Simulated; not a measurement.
# Band gap of ZrSe2/ZrSe2 (1T multilayer) from density functionals to GW

Aim: the gap of ZrSe2/ZrSe2 (1T multilayer) at several levels of theory on one structure, with the time that each takes.

Main program and level: unnamed code; density functionals, hybrids and G0W0, plane waves, PAW.

In doubt: masses and optical values from hybrid runs of this build are listed as unsure (step 6), which bears on the screening that GW takes from such a start.

## Step 1: The starting structure

The cell holds 6 atoms: 2 Zr and 4 Se. Cell: a = 3.712 Å, b = 3.712 Å, c = 41.400 Å, α = 90.0°, β = 90.0°, γ = 120.0°. Regions: layer 1 (ZrSe2), 3 atoms (1 Zr and 2 Se); layer 2 (ZrSe2), 3 atoms (1 Zr and 2 Se). Vacuum lies along c.

The structure was relaxed with LDA. The runs that relaxed it are not among those shown. The default PAW set here is soft_2. Its files were made with PBE. The Coulomb interaction is cut off across the vacuum.

## Step 2: LDA on the 6×6×1 mesh

Levels along a band path, at the cheap level, show where the edges lie and whether the meshes to come will hold them.

This step: DFT, LDA, plane waves, PAW.

File input.yaml:

```yaml
crystal:
  lattice:
    - [3.7124920231, 0.0, 0.0]
    - [-1.8562460115, 3.2151124033, 0.0]
    - [0.0, 0.0, 41.4]
  atoms:
    - { symbol: Zr, position: [0.0, 0.0, 0.4281324749] }
    - { symbol: Se, position: [0.3333333333, 0.6666666667, 0.4661134961] }
    - { symbol: Se, position: [0.6666666667, 0.3333333333, 0.3903370596] }
    - { symbol: Zr, position: [0.0, 0.0, 0.5718675251] }
    - { symbol: Se, position: [0.3333333333, 0.6666666667, 0.6096629404] }
    - { symbol: Se, position: [0.6666666667, 0.3333333333, 0.5338865039] }
  periodic: [true, true, false]
kpoints:
  mp_grid: { grid: [6, 6, 1] }
  band_path:
    path:
      - [0, 0, 0]
      - [0.5, 0, 0]
      - [0.3333333333333, 0.3333333333333, 0]
      - [0, 0, 0]
    npoints: 10
hamiltonian:
  xc: lda
scf:
  occupations: { method: fermi_dirac, width: 0.02 }
  n_extra_bands: 6
output:
  eigenvalues: true
  forces: true
  stress: true
  write_density: true
  write_potential: true
  elf: true
  volumetric_format: npy
```

Launch:

```sh
> dft run input.yaml --threads 4 --pin off --max-ram 17510MiB --backend cpu --events-out ev --progress --plain --runs-dir out
```

Numbers of over 12 decimals in the logs are rounded to 6 here.

Output:

```text
scf.n_extra_bands = 6 over 44 filled bands (N_el = 88.0): the run solves 50 bands
Engine: dft, aarch64-unknown-linux-gnu
Pseudopotentials: kind: paw
Pseudopotential: Zr, paw, valence charge 12, recommended cutoff 420 eV (normal), Zr.paw
Pseudopotential: Se, paw, valence charge 16, recommended cutoff 420 eV (normal), Se.paw
Functional definition: SPW92
  exchange = slater_x
  correlation = pw_c
Crystal: 6 atoms, lattice volume = 494.154 Å³
Basis set: ecut = 420 eV, 9715 PW (Γ)
Bands: 50, of which v1, the nominal top of the filled ones, is band 44 counted from 1 (43 counted from 0)
Symmetry: 12 space group operations
Space group: P-3m1 (ITA 164), of the structure as read, at distance tolerance 7.9e-5 Å
k-points: 7 of 36
Non-local potential: Zr, projectors of the file, l = 0: 3, l = 1: 2, l = 2: 2, l = 3: 2
Non-local potential: Se, projectors of the file, l = 0: 2, l = 1: 2, l = 2: 3, l = 3: 1
PAW form: soft (Blöchl's): semilocal exchange-correlation on the pseudo side does not see the compensation charge
PAW frozen core: Zr, regenerated for the run's functional, and the local potential with it (the file was generated under x = pbe(κ = 0.804, μ = 0.219515), c = pbe(β = 0.066725))
PAW frozen core: Se, regenerated for the run's functional, and the local potential with it (the file was generated under x = pbe(κ = 0.804, μ = 0.219515), c = pbe(β = 0.066725))
PAW one-centre angular grid: Zr, 590 points (default); XC on 64 Gauss nodes
PAW one-centre angular grid: Se, 590 points (default); XC on 64 Gauss nodes
Initial density: superposition of atomic densities (neutral atoms: chi_scale 0, normalization atom), corrected by the library's trained network
Initial wavefunctions: pseudopotential atomic-orbital guess
Functional: x = slater, c = lda
SCF iter   1: F=—  HF=-29695.854329 eV  |F-HF|=—  |Δ(HF+E_count)|=         —  Δρ=2.60e-3  dr2=3.07e-2  ethr=1.77e-3  ⟨swp⟩=10.6  Hψ=1656  notcnv=0
preconditioner: auto → LDOS  [insulator: Δε(μ)=0.182 eV  Ē_g=7.033 eV  σ=0.020 eV  W_gap=0.98  n_scr=80 (ndim 8)  ℏωp=9.4 eV  f_vac=0.699  D(μ)=0.14/eV (n_scr^D=2)  ε∞_Penn≈2.8  β→1.0]
SCF iter   2: F=—  HF=-29695.847570 eV  |F-HF|=—  |Δ(HF+E_count)|=   6.76e-3  Δρ=1.42e-3  dr2=1.06e-1  ethr=3.49e-5  ⟨swp⟩=4.3  Hψ=1022  notcnv=0  defer=9
SCF iter   3: F=—  HF=-29695.838654 eV  |F-HF|=—  |Δ(HF+E_count)|=   8.92e-3  Δρ=6.57e-4  dr2=2.40e-2  ethr=3.49e-5  ⟨swp⟩=3.1  Hψ=509  notcnv=0  defer=9
SCF iter   4: F=—  HF=-29695.836437 eV  |F-HF|=—  |Δ(HF+E_count)|=   2.22e-3  Δρ=1.73e-4  dr2=1.04e-3  ethr=2.73e-5  ⟨swp⟩=2.9  Hψ=477  notcnv=0  defer=9
SCF iter   5: F=—  HF=-29695.836263 eV  |F-HF|=—  |Δ(HF+E_count)|=   1.73e-4  Δρ=4.07e-5  dr2=7.02e-5  ethr=1.18e-6  ⟨swp⟩=3.0  Hψ=508  notcnv=0  defer=9
SCF iter   6: F=—  HF=-29695.836435 eV  |F-HF|=—  |Δ(HF+E_count)|=   1.71e-4  Δρ=1.27e-5  dr2=3.16e-6  ethr=7.97e-8  ⟨swp⟩=3.0  Hψ=519  notcnv=0  defer=9
SCF iter   7: F=—  HF=-29695.836435 eV  |F-HF|=—  |Δ(HF+E_count)|=   2.19e-7  Δρ=8.66e-6  dr2=1.19e-6  ethr=3.59e-9  ⟨swp⟩=3.0  Hψ=739  notcnv=0  defer=9
SCF iter   8: F=-29695.836434 eV  HF=-29695.836434 eV  |F-HF|=5.65e-9  |Δ(HF+E_count)|=   1.96e-7  Δρ=2.12e-6  dr2=3.32e-8  ethr=1.14e-10  ⟨swp⟩=18.3  Hψ=3510  notcnv=0
SCF 1 converged in 8 iterations: F = -29695.836434 eV  dr2 = 3.32e-8
[...]
NSCF: frozen V_eff on 31 k-points
WARN: The output density's exchange-correlation potential varies sharply where the density is thin. Do not read a vacuum level from v_tot or v_xc, or from such a field of the output density. On a cell that repeats whose density bears no net charge and no dipole along the vacuum's axis use v_es (v_loc + v_h of the components); under efield.dipole_correction with no amplitude use v_es + v_field, which holds any externa [...]
SCF converged after 8 iterations
Free energy (F): -29695.836434 eV
Harris-Foulkes:  -29695.836434 eV  (|F-HF|=5.65e-9)
Internal energy: -29695.836022 eV  (E = F + TS)
E sigma→0 (E₀):  -29695.836228 eV
Entropy (-TS):   -0.000412 eV (-0.069 meV/atom)
Fermi energy:    -5.557964 eV
--- Per-component energies (eV) ---
  E_band       = -3071.597658
  E_kinetic    = 1148.257242
  E_local      = -396093.299386  (includes V_loc(G=0)·N_el)
  E_nonlocal   = -2193.517641
  E_hartree    = 197077.620420
  E_xc         = -738.817737
  E_vxc        = -779.627822  (∫ρ·V_xc dr)
  E_paw        = -13003.514943  (= ΣΔE_a)
  E_vpaw       = 691.320881  (= ΣTr[D̂ρ^β])
  E_aug_tail   = -0.002372  (compensation charges beyond the density's cutoff)
  E_ewald      = 184097.828144
  E_core_change = 9.610251  (= ΣΔE_core)
  E_smearing   = -0.000412  (= −TS)
  E_closure    = -0.000000  (closes the sum)
  Σ components = -29695.836434   (vs F -29695.836434, Δ=0.00e0)
--- Forces (eV/Å), atoms counted from 1 ---
  atom   1  Zr     0.00000000    -0.00000000     0.00061618
  atom   2  Se     0.00000000    -0.00000000     0.00029878
  atom   3  Se    -0.00000000     0.00000000     0.00075298
  atom   4  Zr    -0.00000000     0.00000000    -0.00061618
  atom   5  Se     0.00000000    -0.00000000    -0.00075298
  atom   6  Se    -0.00000000     0.00000000    -0.00029878
  max |Σ_I F_I| component: 1.86e-17 eV/Å
--- 2D stress c σ (N/m, compression-positive) ---
       -0.000197       0.000000       0.000000
        0.000000      -0.000197       0.000000
        0.000000       0.000000       0.000000
  P = ½ c Tr σ = -0.0002 N/m
--- Band table (eV; the first three rows and the last of 7) ---
  k-point 0: bands = [... 40 lower, -5.7858, -5.7858, -5.6383, -5.6383, -4.6842, -4.6842, -4.6613, -4.6613, ... 2 higher]
  k-point 1: bands = [... 40 lower, -6.7755, -6.5329, -6.3604, -6.1217, -4.7426, -4.7244, -3.8702, -3.8409, ... 2 higher]
  k-point 2: bands = [... 40 lower, -7.3196, -6.9498, -6.7320, -6.6589, -5.2662, -5.1550, -3.2719, -3.1998, ... 2 higher]
  k-point 6: bands = [... 40 lower, -8.0491, -7.8460, -7.8460, -7.6000, -3.8722, -3.8370, -3.4486, -3.4486, ... 2 higher]
```

It took 7.8 s on 4 threads of Arm Neoverse V1, shared host; peak memory 1 GiB.

This step gave:

| Quantity | Value |
| --- | --- |
| filled bands | 44 |
| gap | 0.1689 eV |
| valence top at | Γ |
| conduction bottom at | M |
| least direct gap | 0.9541 eV |
| cell height | 41.4 Å |
| thickness between outer atoms | 9.080 Å |
| ionisation potential (top face) | 5.638 eV |
| electron affinity (top face) | 5.469 eV |

The gap is indirect, with the least direct gap 0.79 eV higher.

## Step 3: LDA+SOC on the 6×6×1 mesh

Spin-orbit coupling can split or shift the edges; a non-collinear run measures by how much.

This step: DFT, LDA with spin-orbit coupling, plane waves, PAW.

input.yaml, the sections that differ from step 2:

```yaml
kpoints:
  mp_grid: { grid: [6, 6, 1] }
  band_path:
    path: [[0.0, 0.0, 0.0], [0.5, 0.0, 0.0], [0.3333333333, 0.3333333333, 0.0]]
    npoints: 1
scf:
  occupations: { method: fermi_dirac, width: 0.02 }
  n_extra_bands: 12
magnetization:
  noncollinear: true
  spin_orbit: true
output:
  eigenvalues: true
  forces: true
  stress: true
# crystal, hamiltonian: as in step 2
```

Output:

```text
[...]
non-collinear run that drives no moment, with spin-orbit: no starting moment large enough to seed its density (crystal.atoms[].spin), no starting occupations that ask for one, no magnetisation constraint and no magnetic field, so the semilocal B_xc is pinned to zero
Crystal: 6 atoms, lattice volume = 494.154 Å³
Basis set: ecut = 420 eV, 9715 PW (Γ)
Bands: 100, of which v1, the nominal top of the filled ones, is band 88 counted from 1 (87 counted from 0)
Symmetry: 12 space group operations + 12 with time reversal
[...]
k-points: 7 of 36
Projection manifold: j_resolved (fully-relativistic pseudo-atomic orbitals)
[...]
atom   2  Se     0.00000000    -0.00000000     0.02346154
  atom   3  Se    -0.00000000     0.00000000    -0.02582041
  atom   4  Zr    -0.00000000    -0.00000000    -0.00469210
  atom   5  Se     0.00000000    -0.00000000     0.02582041
  atom   6  Se    -0.00000000     0.00000000    -0.02346154
  max |Σ_I F_I| component: 7.01e-18 eV/Å
--- 2D stress c σ (N/m, compression-positive) ---
       -0.210944       0.000000       0.000000
        0.000000      -0.210944       0.000000
        0.000000       0.000000       0.000000
  P = ½ c Tr σ = -0.2109 N/m
--- Band table (eV; the first three rows and the last of 7) ---
  k-point 0: bands = [... 84 lower, -5.6300, -5.6300, -5.4794, -5.4794, -4.6812, -4.6812, -4.6739, -4.6739, ... 8 higher]
  k-point 1: bands = [... 84 lower, -6.3889, -6.3889, -6.0768, -6.0768, -4.7366, -4.7366, -4.7193, -4.7193, ... 8 higher]
  k-point 2: bands = [... 84 lower, -6.8287, -6.8287, -6.5673, -6.5673, -5.2602, -5.2602, -5.1501, -5.1501, ... 8 higher]
  k-point 6: bands = [... 84 lower, -7.8166, -7.8166, -7.5975, -7.5975, -3.8654, -3.8654, -3.8308, -3.8308, ... 8 higher]
[key lines of the parts left out:]
SCF converged after 11 iterations
Magnetization: |M| = 0.0000 μB,  M = (+0.0000, +0.0000, +0.0000) μB
Free energy (F): -29698.104312 eV
Fermi energy:    -5.490174 eV
```

Wall time 42 s (4 threads); peak memory 3 GiB; 2.8 min of CPU time.

Numbers from this step:

```yaml
gap: 0.01564 eV
valence_top_at: Γ
conduction_bottom_at: M
least_direct_gap: 0.7982 eV
cell_height: 41.4 Å
thickness_between_outer_atoms: 9.080 Å
ionisation_potential_top_face: 5.479 eV
electron_affinity_top_face: 5.464 eV
```

The gap by band count is 0.02 eV. The coupling has all but closed it or inverted the bands, so the difference from LDA may be no measure of the shift.

## Step 4: HSE06 on the 6×6×1 mesh

HSE06 mixes in a quarter of exact exchange at short range. Exchange couples all pairs of k points, which makes a full band path dear, so levels are read on the mesh and at chosen points.

This step: DFT, HSE06, plane waves, PAW.

input.yaml, as its differences from that of step 3:

```diff
@@ -19,12 +19,11 @@
 hamiltonian:
-  xc: lda
+  xc: hse06
 scf:
-  occupations: { method: fermi_dirac, width: 0.02 }
-  n_extra_bands: 12
-magnetization:
-  noncollinear: true
-  spin_orbit: true
+  occupations: { method: fixed }
+  n_extra_bands: 6
 output:
   eigenvalues: true
-  forces: true
-  stress: true
+  write_density: true
+  write_potential: true
+  elf: true
+  volumetric_format: npy
```

Output:

```text
[...]
davidson cushion auto → on  (no smearing: the cushion is to keep the highest requested band from converging to the state above it; pin scf.eigensolver.cushion to override)
Crystal: 6 atoms, lattice volume = 494.154 Å³
Basis set: ecut = 420 eV, 9715 PW (Γ)
Bands: 50, of which v1, the nominal top of the filled ones, is band 44 counted from 1 (43 counted from 0)
[... 1 set-up line as in the run before ...]
[...]
k-points: 7 of 36
[...]
k-point 0: bands = [... 40 lower, -6.1129, -6.1129, -5.9569, -5.9569, -4.1826, -4.1826, -4.1581, -4.1581, ... 2 higher]
  k-point 1: bands = [... 40 lower, -7.1757, -6.8711, -6.6774, -6.4632, -4.2538, -4.2465, -3.3181, -3.3017, ... 2 higher]
  k-point 2: bands = [... 40 lower, -7.7848, -7.4017, -7.1645, -7.0766, -4.8363, -4.7323, -2.6011, -2.5231, ... 2 higher]
  k-point 6: bands = [... 40 lower, -8.6314, -8.4030, -8.4030, -8.1893, -3.2526, -3.2034, -2.8020, -2.8020, ... 2 higher]
  the weakly bound empty levels are not read free of the cell's end (exact_exchange)
[key lines of the parts left out:]
Free energy (F): -30263.167430 eV
Fermi energy:    -5.956946 eV
```

The job ended after 2.8 min (4 threads; peak memory 8.9 GiB; 11 min of CPU time).

Numbers from this step:

```yaml
gap: 0.8827 eV
valence_top_at: Γ
conduction_bottom_at: M
least_direct_gap: 1.774 eV
ionisation_potential_top_face: 5.957 eV
electron_affinity_top_face: 5.074 eV
```

The gap stands +0.71 eV against LDA.

## Step 5: G0W0@LDA, 6×6×1 mesh, 588 empty bands, screening to 65 eV

Now the one-shot GW correction: screening in the RPA, then the self-energy of the levels asked for.

This step: G0W0 on LDA, plane waves, PAW.

input.yaml, as its differences from that of step 4:

```diff
@@ -15,15 +15,12 @@
   mp_grid: { grid: [6, 6, 1] }
-  band_path:
-    path: [[0.0, 0.0, 0.0], [0.5, 0.0, 0.0], [0.3333333333, 0.3333333333, 0.0]]
-    npoints: 1
 hamiltonian:
-  xc: hse06
+  xc: lda
 scf:
   occupations: { method: fixed }
-  n_extra_bands: 6
-output:
-  eigenvalues: true
-  write_density: true
-  write_potential: true
-  elf: true
-  volumetric_format: npy
+  convergence: { dr2_threshold: 1.0e-10 }
+gw:
+  n_empty_bands: 588
+  ecut_chi: 65.0
+  qp_bands: [v2, c2]
+  qp_kpoints: band_edges
+  screening: { model: contour_deformation }
```

Output:

```text
[...]
Crystal: 6 atoms, lattice volume = 494.154 Å³
Basis set: ecut = 420 eV, 9715 PW (Γ)
Bands: 53, of which v1, the nominal top of the filled ones, is band 44 counted from 1 (43 counted from 0)
[... 1 set-up line as in the run before ...]
[...]
k-points: 7 of 36
[...]
1    46     -4.7244   -10.5384    -4.5726   -15.8021  0.6930    -3.9954    -4.0333  root
[...]
3    43     -6.9233   -17.1130     1.9249   -15.0934  0.6883    -7.0187    -7.0180  root
     3    44     -6.6708   -17.6115     1.9102   -15.5992  0.6982    -6.7733    -6.7728  root
     3    45     -5.4693   -10.2985    -4.0165   -14.9249  0.7016    -4.8351    -4.8593  root
     3    46     -5.3366   -10.5807    -4.0022   -15.2087  0.7002    -4.6835    -4.7108  root
[key lines of the parts left out:]
SCF converged after 11 iterations
Free energy (F): -29695.836354 eV
Fermi energy:    -5.637556 eV
```

It took 7.9 min on 4 threads; peak memory 4.8 GiB; 31 min of CPU time.

This step gave:

```yaml
bands_summed: 632
plane_waves_in_the_screening_matrix: 625
g0w0_gap_on_the_mesh: 0.7732 eV
k_of_the_valence_top: 0, 0, 0
k_of_the_conduction_bottom: 0, -0.5, 0
starting_gap_on_the_mesh: 0.1683 eV
least_direct_g0w0_gap_on_the_computed_points: 1.695 eV
```

The gap on the mesh goes from 0.17 eV to 0.77 eV, a correction of +0.60 eV. Between the two edge states, bare exchange in place of the xc potential would open the gap by 6.01 eV, and correlation takes back 5.41 eV.

## Step 6: G0W0@HSE06, 6×6×1 mesh, 273 empty bands, screening to 39 eV

The same correction from a different start measures what one shot leaves open. Bands and cutoff are not those of the step before, so part of the change comes from them.

This step: G0W0 on HSE06, plane waves, PAW.

input.yaml, as its differences from that of step 5:

```diff
@@ -16,9 +16,8 @@
 hamiltonian:
-  xc: lda
+  xc: hse06
 scf:
   occupations: { method: fixed }
-  convergence: { dr2_threshold: 1.0e-10 }
 gw:
-  n_empty_bands: 588
-  ecut_chi: 65.0
+  n_empty_bands: 273
+  ecut_chi: 39
   qp_bands: [v2, c2]
```

Output:

```text
[...]
Crystal: 6 atoms, lattice volume = 494.154 Å³
Basis set: ecut = 420 eV, 9715 PW (Γ)
Bands: 53, of which v1, the nominal top of the filled ones, is band 44 counted from 1 (43 counted from 0)
[... 1 set-up line as in the run before ...]
[...]
k-points: 7 of 36
[...]
SCF iter   1: F=—  HF=-30251.897922 eV  |F-HF|=—  |Δ(HF+E_count)|=         —  Δρ=1.09e-3  dr2=3.93e-2  ethr=1.77e-3  ⟨swp⟩=7.7  Hψ=1582  notcnv=0
[...]
1    45     -4.2537    -9.9616    -4.0520   -14.5811  0.7502    -3.6760    -3.6863  root
     1    46     -4.2464   -10.0451    -4.0138   -14.6378  0.7513    -3.6569    -3.6675  root
[...]
3    43     -7.3918   -17.2253     2.0723   -15.3916  0.7500    -7.1549    -7.1532  root
     3    44     -7.1508   -17.6457     2.0718   -15.8275  0.7573    -6.8987    -6.8972  root
     3    45     -5.0742    -9.7338    -3.6043   -13.8682  0.7591    -4.5363    -4.5441  root
     3    46     -4.9472    -9.9861    -3.5695   -14.1137  0.7584    -4.3801    -4.3891  root
[key lines of the parts left out:]
Free energy (F): -30263.167430 eV
Fermi energy:    -5.956846 eV
```

The job ended after 12 min (4 threads; peak memory 9.9 GiB; 44 min of CPU time).

This step gave:

```yaml
bands_summed: 317
plane_waves_in_the_screening_matrix: 241
g0w0_gap_on_the_mesh: 1.101 eV
k_of_the_valence_top: 0, 0, 0
k_of_the_conduction_bottom: 0, -0.5, 0
starting_gap_on_the_mesh: 0.8827 eV
least_direct_g0w0_gap_on_the_computed_points: 2.070 eV
```

Against the run with 6×6×1 mesh, 588 empty bands, screening to 65 eV on LDA, the gap moves by +0.33 eV, while the start moved by +0.71 eV.

## Step 7: The ladder

Times are wall times on 4 threads of Arm Neoverse V1, shared host, good to a factor of about two. G0W0 rows are gaps on the mesh, lowered by the amount that the mesh misses the start's edges, a rough step that assumes the same correction there, and left as they are where G0W0 moved an edge. Each GW time includes its own self-consistent start, and the row with a band path holds that path's cost.

```
     level   mesh  empty bands, cutoff  gap (eV)  least direct gap (eV)     time
       LDA  6×6×1                    -      0.17                   0.95    7.8 s
   LDA+SOC  6×6×1                    -      0.02                   0.80     42 s
     HSE06  6×6×1                    -      0.88                   1.77  2.8 min
  G0W0@LDA  6×6×1           588, 65 eV      0.77                      -  7.9 min
G0W0@HSE06  6×6×1           273, 39 eV      1.10                      -   12 min
```

## Step 8: What came out

```
LDA              : 0.17 eV
LDA+SOC          : 0.02 eV
HSE06            : 0.88 eV
G0W0@LDA         : 0.77 eV (632 bands)
G0W0@HSE06       : 1.10 eV (317 bands)
how G0W0 is read : gap on the mesh, lowered by the amount that the mesh misses the start's edges, a rough step that assumes the same correction there
known limits     : not at the basis limit; coarse mesh for a sheet; no spin-orbit coupling
```

In words: The lowest rung within 0.25 eV of G0W0@LDA is HSE06 (0.88 eV), though that yardstick moves with the start of G0W0. Of the functionals, HSE06 lies nearest G0W0@LDA (+0.11 eV), at 0.36 times its time. The G0W0 values span 0.33 eV over their starting points, which themselves span 0.71 eV; the highest and lowest are at different counts of bands, so the spread is not like for like. Spin-orbit coupling changes the LDA gap by −0.15 eV; only rows marked SOC hold it. The G0W0 rows differ in bands and cutoff, so their differences hold a basis part of either sign. Bands and cutoff are finite, so the gap is not at the basis limit. The miss can reach some tenths of an eV and take either sign; the mesh is an error of its own. Mesh or cutoff lie under what a gap needs, so these runs test behaviour and cost; their gaps are not to be quoted. The mesh in the plane is coarse for a sheet; gap and any exciton binding can still move on denser ones.

[Paths, hosts, dates, memory and timing lines, banners, echoed tables and standing remarks are left out of the program output.]

[Logs are printed without paths, hosts, clocks, repeated set-up lines and the standing remarks that a program may print on its own settings, such as how far it seeks lower states.]

[Runs of the session that timed out or met a known fault of the program may be left out.]

[Cells called generated may have been cut or substituted from an entry of the Crystallography Open Database or the Materials Project.]

[Hosts, paths, dates, database ids (printed as entryN), source tags and the programs' standing remarks are cut or masked in the printed files.]
